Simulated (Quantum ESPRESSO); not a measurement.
Records of electronic-structure calculations.

## The (110) face of zinc-blende AlAs (10-atom slab): surface electronic structure

The cell holds 10 atoms: 5 As and 5 Al. Its edges and angles: a = 4.003 Å, b = 5.661 Å, c = 22.306 Å, α = 90.0°, β = 90.0°, γ = 90.0°. It derives from AlAs. How the cell was made: stoichiometric; both faces alike; atomic planes: 5.; then relaxed. Regions: L1, 2 atoms (1 Al and 1 As); L2, 2 atoms (1 Al and 1 As); L3, 2 atoms (1 Al and 1 As); rest, 4 atoms (2 Al and 2 As). Vacuum lies along c.

```
method                        : DFT, PBEsol, plane waves, ultrasoft GBRV pseudopotentials, scalar-relativistic
program                       : Quantum ESPRESSO 7.5
settings of one run           : cutoff 544.2 eV, 8×6×1 k-mesh, fd occupations, smearing width 0.02 eV, gbrv-pbesol-1.5, 35 bands, photon energies (21.2, 60, 1486.7, 9251.7) eV, gaussian fwhm 0.6 eV, lorentzian fwhm at zero 0.05 eV, lorentzian slope 0.03 eV per eV, sample temperature 77 K, light linear, analyser angle 30 deg from the beam (unpolarised) or the polarisation (linear), emission gaussian fwhm 0.2 eV, DOS method Gaussian
notes                         : The affinity uses the Kohn–Sham gap, which is too small, so the true affinity is lower and the true ionisation potential usually higher.
ionisation potential          : 5.36 eV
electron affinity (Kohn–Sham) : 4.67 eV
states held at the top        : -0.93 eV at X (48 % on each face)
```

The valence top of the (110) face of zinc-blende AlAs (10-atom slab) lies 5.36 eV below the vacuum and the lowest empty level 4.67 eV. The gap on the path is indirect, from Γ to X.

Measured cost of this study's runs, whether or not they are used above (PBEsol, AlAs, 10 atoms, cutoff 544.2 eV), on shared hosts:

| program | run | k-mesh | hardware | wall time |
| --- | --- | --- | --- | --- |
| Quantum ESPRESSO's pw.x | relaxation of atoms | 6×4×1 | 4 MPI ranks of Intel Xeon 6975P-C (Granite Rapids) | 8.4 min |
| Quantum ESPRESSO's pw.x | SCF | 8×6×1 | 4 MPI ranks of Intel Xeon 6975P-C (Granite Rapids) | 71 s |
| Quantum ESPRESSO's pp.x and average.x | post-processing | 8×6×1 | 1 thread of Intel Xeon 6975P-C (Granite Rapids) | 3.4 s |
| Quantum ESPRESSO's projwfc.x | projections | 8×6×1 | 4 MPI ranks of Intel Xeon 6975P-C (Granite Rapids) | 1.8 s |
| Quantum ESPRESSO's pw.x | bands at fixed density | – | 4 MPI ranks of Intel Xeon 6975P-C (Granite Rapids) | 1.9 min |

Each time is that of one step. Some steps read the files of earlier runs, which need not all be listed here.

[Logs are printed without paths, hosts, clocks, repeated set-up lines and the standing remarks that a program may print on its own settings, such as how far it seeks lower states.]

[Hosts, paths, dates, database ids (printed as entryN), source tags and the programs' standing remarks are cut or masked in the printed files.]

[Maps of the electrostatic potential energy from the unnamed code leave out the sawtooth potential of an applied field or a dipole correction, so their vacuum need not be flat; work functions include it.]
